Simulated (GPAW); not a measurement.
# MoGe2N4 monolayer in an electric field, part 3 of 3

How does MoGe2N4 monolayer screen a perpendicular field?

GPAW 26.7.0; GPAW, PAW setups; layer in a repeated cell with vacuum, relaxation of atoms and in-plane cell (the session's first sound run).

So far. Step 8 (In a field): The dipole is now 0.0359 e Å, against 0.0012 in the run without a field. Step 9 (Field on): The dipole is now 0.0718 e Å, against 0.0012 in the run without a field.

## (10) Field on (continued)

Level of this step: GPAW, PAW setups; slab in vacuum (GPAW).

The electrostatic potential energy of an electron (without an applied field's), less the Fermi level, planar mean oscillates, so the rows of the table below give means over windows of 1 Å about each position, cut where the curve ends. Its maxima inside the range that stand out by 2 % of the span (Å: eV): 0.5: 6.38, 8.9: 0.478, 9.9: -8.33, 11.7: -8.83, 12.7: -0.584. Its minima: 7.6: -23.1, 9.6: -12.4, 10.8: -27.1, 11.9: -13.0, 14.0: -24.8.

Electrostatic potential energy of an electron (without an applied field's), less the Fermi level, planar mean against z; means over each step:

```
z (Å)  electrostatic potential energy of an electron (without an applied field's), less the Fermi level, planar mean (eV)
    0                                                                                                                5.90
    1                                                                                                                6.38
    2                                                                                                                6.38
    3                                                                                                                6.37
    4                                                                                                                6.37
    5                                                                                                                6.30
    6                                                                                                                4.43
    7                                                                                                               -14.3
    8                                                                                                               -14.4
    9                                                                                                               -2.61
   10                                                                                                               -12.0
   11                                                                                                               -20.6
   12                                                                                                               -8.94
   13                                                                                                               -4.37
   14                                                                                                               -21.8
   15                                                                                                               -6.75
   16                                                                                                                3.42
   17                                                                                                                3.83
   18                                                                                                                3.84
   19                                                                                                                3.84
   20                                                                                                                3.85
   21                                                                                                                3.98
```

The dipole is now 0.108 e Å, against 0.0012 in the run without a field.

## (11) The series

The members are put on one axis.

This step: induced dipole against applied field (GPAW 26.7.0).

The dipole along the normal by field:

```
field (V/Å)  dipole along the normal (e·Å)
     -0.200                        -0.0718
     -0.100                        -0.0359
     -0.050                        -0.0180
      0.000                        0.00123
      0.050                         0.0180
      0.100                         0.0359
      0.200                         0.0718
      0.300                          0.108
```

## (12) A changed run

One more run, with changed settings.

This step: GPAW, PAW setups; slab in vacuum (GPAW 26.7.0).

Input file run.py:

```python
import json
import numpy as np
from ase import Atoms
from gpaw import GPAW, PW

slab = Atoms(
    ['N', 'Ge', 'N', 'Mo', 'N', 'Ge', 'N'],
    positions=[
        [0.00000, -0.00000, 7.00000],
        [0.00000, 1.72179, 7.67306],
        [0.00000, 1.72179, 9.56434],
        [-0.00000, -0.00000, 10.78700],
        [0.00000, 1.72179, 12.00965],
        [0.00000, 1.72179, 13.90093],
        [0.00000, -0.00000, 14.57400]],
    cell=[[2.98222, 0.0, 0.0], [-1.49111, 2.58268, 0.0], [0.0, 0.0, 21.574]],
    pbc=[True, True, False])

slab.calc = GPAW(mode=PW(500), xc='PBE', kpts={'size': (1, 1, 1), 'gamma': True},
                 occupations={'name': 'fermi-dirac', 'width': 0.05}, nbands='200%',
                 convergence={'density': 1e-05}, maxiter=100,
                 poissonsolver={'dipolelayer': 'xy'},
                 symmetry={'tolerance': 1e-3}, txt='slab.txt')
result = {}
energy = slab.get_potential_energy()
fermi = slab.calc.get_fermi_level()
v = slab.calc.get_electrostatic_potential().mean((0, 1)) - fermi
n = slab.calc.get_pseudo_density().mean((0, 1))
L = slab.cell[2, 2]
z = np.arange(len(v)) * L / len(v)
low, high = slab.positions[:, 2].min(), slab.positions[:, 2].max()
below, above = np.interp([low - 4.8, high + 4.8], z, v)
slopes = [np.interp(x, z, np.gradient(v, z)) for x in (low - 4.8, high + 4.8)]
eps = np.array([[slab.calc.get_eigenvalues(k, s) for k in range(len(slab.calc.get_ibz_k_points()))]
                for s in range(slab.calc.get_number_of_spins())]) - fermi
top, bottom = eps[eps < 0].max(), eps[eps > 0].min()
dipole = slab.get_dipole_moment()[2]
print(f'energy {energy:.4f} eV, Fermi level {fermi:.4f} eV, dipole {dipole:.5f} e A')
print(f'potential 4.8 A off the faces, from the Fermi level: lower {below:.4f} eV, upper {above:.4f} eV')
print(f'slope of the potential there: lower {slopes[0]:.5f}, upper {slopes[1]:.5f} eV/A')
print(f'nearest levels on the mesh: {top:.4f} and {bottom:.4f} eV')
print('magnetic moment', round(slab.get_magnetic_moment(), 3))
result.update(energy=energy, fermi=fermi, dipole=dipole, below=below, above=above, slopes=slopes, edges=[top, bottom],
              z=z.tolist(), v=v.tolist(), n=n.tolist(), positions=slab.positions.tolist(),
              forces=slab.get_forces(apply_constraint=False).tolist(), moments=slab.get_magnetic_moments().tolist())
json.dump(result, open('result.json', 'w'))
```

Command:

```
$ OMP_NUM_THREADS=1 OPENBLAS_NUM_THREADS=1 python run.py
```

The log of the run:

```text
energy -28.6474 eV, Fermi level 2.1467 eV, dipole 0.00123 e A
potential 4.8 A off the faces, from the Fermi level: lower 6.0121 eV, upper 6.0147 eV
slope of the potential there: lower -0.00075, upper 0.00075 eV/A
nearest levels on the mesh: -1.1959 and 1.2637 eV
magnetic moment 0.0
```

The job ended after 5 s (1 thread of Arm Neoverse V2, shared host; peak memory 0.18 GiB).

The run finished. A setting was moved off its sound value on purpose, so it serves as a test and not as the result.

The fault put into the input: one k-point (kpts = [1, 1]).

The two runs compared:

```
                    quantity  this run  sound run  difference
    upper work function (eV)    6.0147     5.1081       0.907
    lower work function (eV)    6.0121     5.1054       0.907
upper ionisation energy (eV)    7.2106     5.8064        1.40
```

The two runs differ clearly in the upper ionisation energy: 7.21 eV against 5.81 eV.

## (13) What came out

| Quantity | Value |
| --- | --- |
| work function, both faces (Fermi level placed in the gap by the smearing) | 5.11 eV |
| ionisation energy from the upper face (highest filled level on the mesh) | 5.81 eV |
| electron affinity from the upper face (lowest empty Kohn-Sham level on the mesh) | 4.47 eV |
| dipole along the normal | 0.0012 e Å, near the numerical noise |
| induced dipole per field | 0.359 e Å per V/Å |
| out-of-plane polarisability per area, α/(ε0 A) | 8.43 Å |

The field induces 0.359 e Å per V/Å, a polarisable thickness α/(ε0 A) of 8.43 Å beside 7.57 Å between the outermost nuclei. A perfect conductor would give the distance between its two image planes; a dielectric of thickness t gives t(1 - 1/ε). The levels nearest the Fermi level on the mesh lie 1.34 eV apart, so the slab is gapped there: the smearing puts the Fermi level inside the gap, and from either face the ionisation energy is the work function plus 0.70 eV. Both are Kohn-Sham levels on the mesh, and semilocal gaps are too small, so the affinity tends to come out too large and the ionisation energy too small. The induced dipole is linear in the field over this range. The small printed dipole stands for a step of -29 meV from the lower to the upper face, and the probes find 2.7 meV; values this small are near the numerical noise of both. The layer's cell and atoms come from the relaxation; spin-orbit coupling and temperature are left out.

[Logs are printed without paths, hosts, clocks, repeated set-up lines and the standing remarks that a program may print on its own settings, such as how far it seeks lower states.]

[Hosts, paths, dates, database ids (printed as entryN), source tags and the programs' standing remarks are cut or masked in the printed files.]
